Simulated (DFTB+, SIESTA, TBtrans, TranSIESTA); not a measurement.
# Transport through C chain with one N atom in line, part 4 of 5

Aim: how much does the transmission of C chain with one N atom in line hang on the level of theory? The current runs along the third cell vector; the first and last atoms are layers of the leads.

SIESTA 5.4.2, TranSIESTA 5.4.2, TBtrans 5.4.2, DFTB+ 25.1 with libNEGF and DFTB+ 25.1; PBE, numerical atomic orbitals (DZP), PseudoDojo norm-conserving files converted to PSML; other levels are named step by step (the session's first sound run).

So far, transmission at the Fermi level: 1.85 in steps 4, 6, 8 and 11. Also open channels of the lead: step 4 (transmission at zero bias, case PBE, DZP) 2.00; step 11 (case basis SZP) 2.00.

## 12. The source contact, case DFTB, mio

This step: DFTB with the mio-1-1 Slater-Koster set, self-consistent charges, non-equilibrium Green functions with a Poisson solver (DFTB+ 25.1 with libNEGF).

Changed here: DFTB, mio. A cheaper Hamiltonian on the same geometry shows what the approximation costs. DFTB+ wants the junction with two more principal layers on either side as contacts, as in geo.gen. Each contact's Hamiltonian, charges and Fermi level come from a bulk run of its two layers; for a wire the k-points stand on the first axis by the program's rule. The drain runs alike.

Input file dftb_in.hsd:

```
Geometry = GenFormat {
  <<< "geo.gen"
}
Transport {
  Device {
    AtomRange = 1 17
    FirstLayerAtoms = 1 7 12
  }
  Contact {
    Id = "source"
    AtomRange = 18 29
  }
  Contact {
    Id = "drain"
    AtomRange = 30 41
  }
  Task = ContactHamiltonian {
    ContactId = "source"
  }
}
Hamiltonian = DFTB {
  SCC = Yes
  SccTolerance = 1e-05
  MaxSccIterations = 250
  Mixer = Broyden {
    MixingParameter = 0.05
  }
  SlaterKosterFiles = Type2FileNames {
    Prefix = "skf/"
    Separator = "-"
    Suffix = ".skf"
  }
  MaxAngularMomentum {
    C = "p"
    N = "p"
  }
  TruncateSKRange = {
    SKMaxDistance [Angstrom] = 5.76
    HardCutoff = Yes
  }
  Filling = Fermi {
    Temperature [K] = 300
  }
  KPointsAndWeights = SupercellFolding {
    24 0 0
    0 1 0
    0 0 1
    0.5 0.0 0.0
  }
}
ParserOptions {
  ParserVersion = 14
}
```

Input file geo.gen:

```
41 C
  C N
   1 1     4.500000     4.500000     0.640000
   2 1     4.500000     4.500000     1.920000
   3 1     4.500000     4.500000     3.200000
   4 1     4.500000     4.500000     4.480000
   5 1     4.500000     4.500000     5.760000
   6 1     4.500000     4.500000     7.040000
   7 1     4.500000     4.500000     8.320000
   8 1     4.500000     4.500000     9.600000
   9 2     4.500000     4.500000    10.855900
  10 1     4.500000     4.500000    12.111800
  11 1     4.500000     4.500000    13.391800
  12 1     4.500000     4.500000    14.671800
  13 1     4.500000     4.500000    15.951800
  14 1     4.500000     4.500000    17.231800
  15 1     4.500000     4.500000    18.511800
  16 1     4.500000     4.500000    19.791800
  17 1     4.500000     4.500000    21.071800
  18 1     4.500000     4.500000    -7.040000
  19 1     4.500000     4.500000    -5.760000
  20 1     4.500000     4.500000    -4.480000
  21 1     4.500000     4.500000    -3.200000
  22 1     4.500000     4.500000    -1.920000
  23 1     4.500000     4.500000    -0.640000
  24 1     4.500000     4.500000   -14.720000
  25 1     4.500000     4.500000   -13.440000
  26 1     4.500000     4.500000   -12.160000
  27 1     4.500000     4.500000   -10.880000
  28 1     4.500000     4.500000    -9.600000
  29 1     4.500000     4.500000    -8.320000
  30 1     4.500000     4.500000    22.351800
  31 1     4.500000     4.500000    23.631800
  32 1     4.500000     4.500000    24.911800
  33 1     4.500000     4.500000    26.191800
  34 1     4.500000     4.500000    27.471800
  35 1     4.500000     4.500000    28.751800
  36 1     4.500000     4.500000    30.031800
  37 1     4.500000     4.500000    31.311800
  38 1     4.500000     4.500000    32.591800
  39 1     4.500000     4.500000    33.871800
  40 1     4.500000     4.500000    35.151800
  41 1     4.500000     4.500000    36.431800
```

The run is started by

```bash
OMP_NUM_THREADS=1 dftb+ > mio11.source.out
```

The log of the run:

```text
|  DFTB+ development version (commit: a23bfb2)
[...]
WARNING!
-> Artificially truncating the SK table, this is normally a bad idea!
[...]
WARNING!
-> Dipole printed for extended system : value printed is not well defined
[...]
Mode:                        Static calculation
Self consistent charges:     Yes
SCC-tolerance:                 0.100000E-04
Max. scc iterations:                    250
[...]
Electronic solver:           Relatively robust
Mixer:                       Broyden mixer
[...]
Included shells:             C:  s, p
                             N:  s, p
[...]
***  Geometry step: 0
 iSCC Total electronic   Diff electronic      SCC error
[...]
1   -0.21738390E+02    0.00000000E+00    0.13322676E-13
Total Energy:                      -20.2736049057 H         -551.6729 eV
Extrapolated to 0K:                -20.2736692847 H         -551.6746 eV
Total Mermin free energy:          -20.2737336637 H         -551.6764 eV
[...]
shiftcont_source.bin written to file
```

Numbers from this step:

```
Fermi energy : -4.966 eV
```

## 13. Transmission at zero bias, case DFTB, mio

Changed here: DFTB, mio. A cheaper Hamiltonian on the same geometry shows what the approximation costs. The hoppings are cut so that a layer touches its neighbours alone. The energy range is centred on the contact run's Fermi level.

dftb_in.hsd: that of step 12 with these lines changed.

```diff
@@ -11,2 +11,4 @@
     AtomRange = 18 29
+    Potential [eV] = 0
+    Temperature [K] = 300
   }
@@ -15,6 +17,6 @@
     AtomRange = 30 41
+    Potential [eV] = 0
+    Temperature [K] = 300
   }
-  Task = ContactHamiltonian {
-    ContactId = "source"
-  }
+  Task = UploadContacts {}
 }
@@ -43,7 +45,25 @@
   }
-  KPointsAndWeights = SupercellFolding {
-    24 0 0
-    0 1 0
-    0 0 1
-    0.5 0.0 0.0
+  Electrostatics = Poisson {
+    PoissonBox [Angstrom] = 14.00 14.00 21.71
+    MinimalGrid [Angstrom] = 0.5 0.5 0.5
+    PoissonAccuracy = 1e-6
+    SavePotential = Yes
+  }
+  Solver = GreensFunction {
+    Delta = 1e-05
+    ContourPoints = 20 20
+    LowestEnergy [eV] = -40.0
+    RealAxisStep [eV] = 0.02
+    EnclosedPoles = 3
+  }
+}
+Analysis {
+  TunnelingAndDos {
+    EnergyRange [eV] = -6.9659 -2.9659
+    EnergyStep [eV] = 0.025
+    Delta = 1e-05
+    Region {
+      Atoms = 7:11
+      Label = "channel"
+    }
   }
```

geo.gen is that of step 12.

The run is started by

```bash
OMP_NUM_THREADS=1 dftb+ > mio11.v0.out
```

The log of the run:

```text
|  DFTB+ development version (commit: a23bfb2)
[...]
WARNING!
-> Missing Fermi level - required to be set in solver block or read from a contact shift file
[...]
WARNING!
-> Missing Fermi level - required to be set in solver block or read from a contact shift file
[...]
WARNING!
-> Artificially truncating the SK table, this is normally a bad idea!
[...]
(negf_init) CONTACT INFO #1 "source"
[...]
Potential (with built-in):          0.0000000000 H            0.0000 eV
[...]
iSCC Total electronic   Diff electronic      SCC error
   11   -0.31563136E+02    0.39916387E-04    0.61781017E-04
[...]
Number of cycles executed =  3/ 60
[...]
iSCC Total electronic   Diff electronic      SCC error
   12   -0.31563143E+02    0.11076637E-03    0.31074136E-04
[...]
Number of cycles executed =  3/ 60
[...]
iSCC Total electronic   Diff electronic      SCC error
[...]
13   -0.31563148E+02   -0.64201335E-05    0.30436641E-05
[...]
Total Energy:                      -29.3890178415 H         -799.7159 eV
[...]
CALCULATION OF COHERENT TRANSMISSION: 161 points  parallelized on 1 processes
  contacts:   1  2 current:    0.00000E+00 A
```

One spin. The transmission by energy, zero at the Fermi level:

energy (eV), transmission and a bar from the least value:
```
   -2.000       1.85 
   -1.900       1.85 ##
   -1.800       1.86 #####
   -1.700       1.86 #######
   -1.600       1.87 ##########
   -1.500       1.87 ############
   -1.400       1.87 ##############
   -1.300       1.88 #################
   -1.200       1.88 ###################
   -1.100       1.88 #####################
   -1.000       1.89 #######################
   -0.900       1.89 ########################
   -0.800       1.89 ##########################
   -0.700       1.89 ###########################
   -0.600       1.89 ############################
   -0.500       1.90 #############################
   -0.400       1.90 #############################
   -0.300       1.90 ##############################
   -0.200       1.90 ##############################
   -0.125       1.90 ##############################
   -0.100       1.90 ##############################
    0.000       1.90 ##############################
    0.100       1.90 ##############################
    0.200       1.90 #############################
    0.300       1.90 #############################
    0.400       1.90 ############################
    0.500       1.89 ############################
    0.600       1.89 ###########################
    0.700       1.89 ##########################
    0.800       1.89 ##########################
    0.900       1.89 #########################
    1.000       1.89 #########################
    1.100       1.89 ########################
    1.200       1.89 ########################
    1.300       1.89 #######################
    1.400       1.89 #######################
    1.500       1.89 #######################
    1.600       1.89 ######################
    1.700       1.89 ######################
    1.800       1.89 ######################
    1.900       1.88 ######################
    2.000       1.88 #####################
```

The conductance is 1.90 G0, 2.5 % over that of the case PBE, DZP.

## 14. Transmission and current under bias, case DFTB, mio, bias 0.5 V

dftb_in.hsd: that of step 13 with these lines changed.

```diff
@@ -11,3 +11,3 @@
     AtomRange = 18 29
-    Potential [eV] = 0
+    Potential [eV] = -0.25
     Temperature [K] = 300
@@ -17,3 +17,3 @@
     AtomRange = 30 41
-    Potential [eV] = 0
+    Potential [eV] = 0.25
     Temperature [K] = 300
@@ -58,2 +58,3 @@
   }
+  ReadInitialCharges = Yes
 }
```

geo.gen is that of step 13.

The run is started by

```bash
OMP_NUM_THREADS=1 dftb+ > mio11.v0.5.out
```

The log of the run:

```text
|  DFTB+ development version (commit: a23bfb2)
[...]
WARNING!
-> Missing Fermi level - required to be set in solver block or read from a contact shift file
[...]
WARNING!
-> Missing Fermi level - required to be set in solver block or read from a contact shift file
[...]
WARNING!
-> Artificially truncating the SK table, this is normally a bad idea!
[...]
(negf_init) CONTACT INFO #1 "source"
[...]
Potential (with built-in):         -0.0091873311 H           -0.2500 eV
[...]
iSCC Total electronic   Diff electronic      SCC error
   11   -0.31559234E+02    0.22397909E-04    0.20654352E-04
[...]
Number of cycles executed =  2/ 60
[...]
iSCC Total electronic   Diff electronic      SCC error
   12   -0.31559239E+02   -0.78548485E-05    0.17099781E-04
[...]
Number of cycles executed =  2/ 60
[...]
iSCC Total electronic   Diff electronic      SCC error
[...]
13   -0.31559232E+02   -0.52812562E-05    0.36316878E-05
[...]
Total Energy:                      -29.3851021149 H         -799.6093 eV
[...]
CALCULATION OF COHERENT TRANSMISSION: 161 points  parallelized on 1 processes
  contacts:   1  2 current:   -7.34667E-05 A
```

One spin; bias 0.5 V. The transmission by energy, zero at the mean Fermi level:

```tsv
energy (eV)	transmission
-2.000	1.85
-1.900	1.85
-1.800	1.86
-1.700	1.86
-1.600	1.87
-1.500	1.87
-1.400	1.87
-1.300	1.88
-1.200	1.88
-1.100	1.88
-1.000	1.89
-0.900	1.89
-0.800	1.89
-0.700	1.89
-0.600	1.89
-0.500	1.90
-0.400	1.90
-0.300	1.90
-0.200	1.90
-0.100	1.90
0.000	1.90
0.100	1.90
0.200	1.90
0.300	1.89
0.400	1.89
0.500	1.89
0.600	1.89
0.700	1.89
0.800	1.89
0.900	1.89
1.000	1.89
1.100	1.89
1.200	1.89
1.300	1.89
1.400	1.89
1.500	1.89
1.600	1.89
1.700	1.89
1.800	1.89
1.900	1.89
2.000	1.89
```

The current is 73.5 μA for both spins, so I/V is 1.90 G0. In DFTB+ a contact's Potential is electrostatic, so its electron level is E_F less that, and the printed current has the other sign. By hand: Landauer's sum over the window from -0.25 to 0.25 eV: T at five even points is 1.90, 1.90, 1.90, 1.90, 1.90, Simpson's rule gives a mean of 1.90, and I ≈ 77.48 µS × 1.90 × 0.5 V = 73.5 μA, with sharp Fermi edges.

## 15. Transmission and current under bias, case DFTB, mio, bias 1 V

dftb_in.hsd: that of step 14 with these lines changed.

```diff
@@ -11,3 +11,3 @@
     AtomRange = 18 29
-    Potential [eV] = -0.25
+    Potential [eV] = -0.5
     Temperature [K] = 300
@@ -17,3 +17,3 @@
     AtomRange = 30 41
-    Potential [eV] = 0.25
+    Potential [eV] = 0.5
     Temperature [K] = 300
```

geo.gen is that of step 14.

The run is started by

```bash
OMP_NUM_THREADS=1 dftb+ > mio11.v1.out
```

The log of the run:

```text
|  DFTB+ development version (commit: a23bfb2)
[...]
WARNING!
-> Missing Fermi level - required to be set in solver block or read from a contact shift file
[...]
WARNING!
-> Missing Fermi level - required to be set in solver block or read from a contact shift file
[...]
WARNING!
-> Artificially truncating the SK table, this is normally a bad idea!
[...]
(negf_init) CONTACT INFO #1 "source"
[...]
Potential (with built-in):         -0.0183746623 H           -0.5000 eV
[...]
iSCC Total electronic   Diff electronic      SCC error
   11   -0.31547465E+02    0.56884785E-04    0.28868404E-04
[...]
Number of cycles executed =  2/ 60
[...]
iSCC Total electronic   Diff electronic      SCC error
   12   -0.31547471E+02   -0.23342416E-04    0.25140930E-04
[...]
Number of cycles executed =  3/ 60
[...]
iSCC Total electronic   Diff electronic      SCC error
[...]
13   -0.31547466E+02   -0.60945012E-05    0.45058144E-05
[...]
Total Energy:                      -29.3733358182 H         -799.2891 eV
[...]
CALCULATION OF COHERENT TRANSMISSION: 161 points  parallelized on 1 processes
  contacts:   1  2 current:   -1.46631E-04 A
```

One spin; bias 1 V. Table of transmission by energy, zero at the mean Fermi level:

```tsv
energy (eV)	transmission
-2.000	1.84
-1.800	1.85
-1.600	1.87
-1.400	1.88
-1.200	1.89
-1.000	1.89
-0.800	1.89
-0.600	1.89
-0.500	1.89
-0.400	1.89
-0.200	1.89
0.000	1.89
0.200	1.89
0.400	1.89
0.600	1.89
0.800	1.89
1.000	1.89
1.200	1.89
1.400	1.89
1.600	1.89
1.800	1.89
2.000	1.89
```

The current is 147 μA for both spins, so I/V is 1.89 G0.

## 16. Current against voltage, case DFTB, mio

Self-consistent under bias. The current through one cell, both spins by bias:

```tsv
bias (V)	current through one cell, both spins (μA)
0.000	0
0.500	73.5
1.000	147
```

## 17. T(E) at 0 V, case DFTB without charge response

This step: DFTB with the cp2k-nonscc Slater-Koster set, no charge response, Green functions (DFTB+ 25.1 with libNEGF).

Changed here: DFTB without charge response. A cheaper Hamiltonian on the same geometry shows what the approximation costs. The hoppings are cut so that a layer touches its neighbours alone. The energy range is centred on the contact run's Fermi level.

Input file dftb_in.hsd:

```
Geometry = GenFormat {
  <<< "geo.gen"
}
Transport {
  Device {
    AtomRange = 1 17
    FirstLayerAtoms = 1 7 12
  }
  Contact {
    Id = "source"
    AtomRange = 18 29
    Potential [eV] = 0
    Temperature [K] = 300
  }
  Contact {
    Id = "drain"
    AtomRange = 30 41
    Potential [eV] = 0
    Temperature [K] = 300
  }
  Task = UploadContacts {}
}
Hamiltonian = DFTB {
  SCC = No
  SlaterKosterFiles = Type2FileNames {
    Prefix = "skf/"
    Separator = "-"
    Suffix = ".skf"
  }
  MaxAngularMomentum {
    C = "p"
    N = "p"
  }
  PolynomialRepulsive = SetForAll { Yes }
  TruncateSKRange = {
    SKMaxDistance [Angstrom] = 5.76
    HardCutoff = Yes
  }
  Filling = Fermi {
    Temperature [K] = 300
  }
  Solver = TransportOnly {}
}
Analysis {
  TunnelingAndDos {
    EnergyRange [eV] = -7.0591 -3.0591
    EnergyStep [eV] = 0.025
    Delta = 1e-05
    Region {
      Atoms = 7:11
      Label = "channel"
    }
  }
}
ParserOptions {
  ParserVersion = 14
}
```

geo.gen is that of step 15.

The run is started by

```bash
OMP_NUM_THREADS=1 dftb+ > cp2knonscc.v0.out
```

The log of the run:

```text
|  DFTB+ development version (commit: a23bfb2)
[...]
WARNING!
-> Missing Fermi level - required to be set in solver block or read from a contact shift file
[...]
WARNING!
-> Missing Fermi level - required to be set in solver block or read from a contact shift file
[...]
WARNING!
-> Artificially truncating the SK table, this is normally a bad idea!
[...]
(negf_init) CONTACT INFO #1 "source"
[...]
(negf_init) CONTACT INFO #2 "drain"
[...]
Number of poles:            3
[...]
Mode:                        Static calculation
Self consistent charges:     No
[...]
Electronic solver:           Transport Only (no energies)
[...]
Included shells:             C:  s, p
                             N:  s, p
[...]
***  Geometry step: 0
[...]
Number of PLs: 3
[...]
CALCULATION OF COHERENT TRANSMISSION: 161 points  parallelized on 1 processes
  contacts:   1  2 current:    0.00000E+00 A
```

One spin. The transmission by energy, zero at the Fermi level:

energy (eV), transmission and a bar from the least value:
```
   -2.000       1.84 
   -1.800       1.85 ###
   -1.600       1.86 ######
   -1.400       1.87 #########
   -1.200       1.87 ############
   -1.000       1.88 ##############
   -0.800       1.88 ################
   -0.600       1.89 ##################
   -0.400       1.89 ###################
   -0.200       1.90 #####################
    0.000       1.90 ######################
    0.200       1.90 #######################
    0.400       1.90 ########################
    0.600       1.91 #########################
    0.800       1.91 ##########################
    1.000       1.91 ###########################
    1.200       1.91 ############################
    1.400       1.91 ############################
    1.600       1.92 #############################
    1.800       1.92 ##############################
    2.000       1.92 ##############################
```

The conductance is 1.90 G0, 2.5 % over that of the case PBE, DZP.

(Part 4 of 5 ends here.)

[Logs are printed without paths, hosts, clocks, repeated set-up lines and the standing remarks that a program may print on its own settings, such as how far it seeks lower states.]

[Hosts, paths, dates, database ids (printed as entryN), source tags and the programs' standing remarks are cut or masked in the printed files.]

[The hand estimate by Mott's formula is printed only where it lies within 25 % of the full integral.]
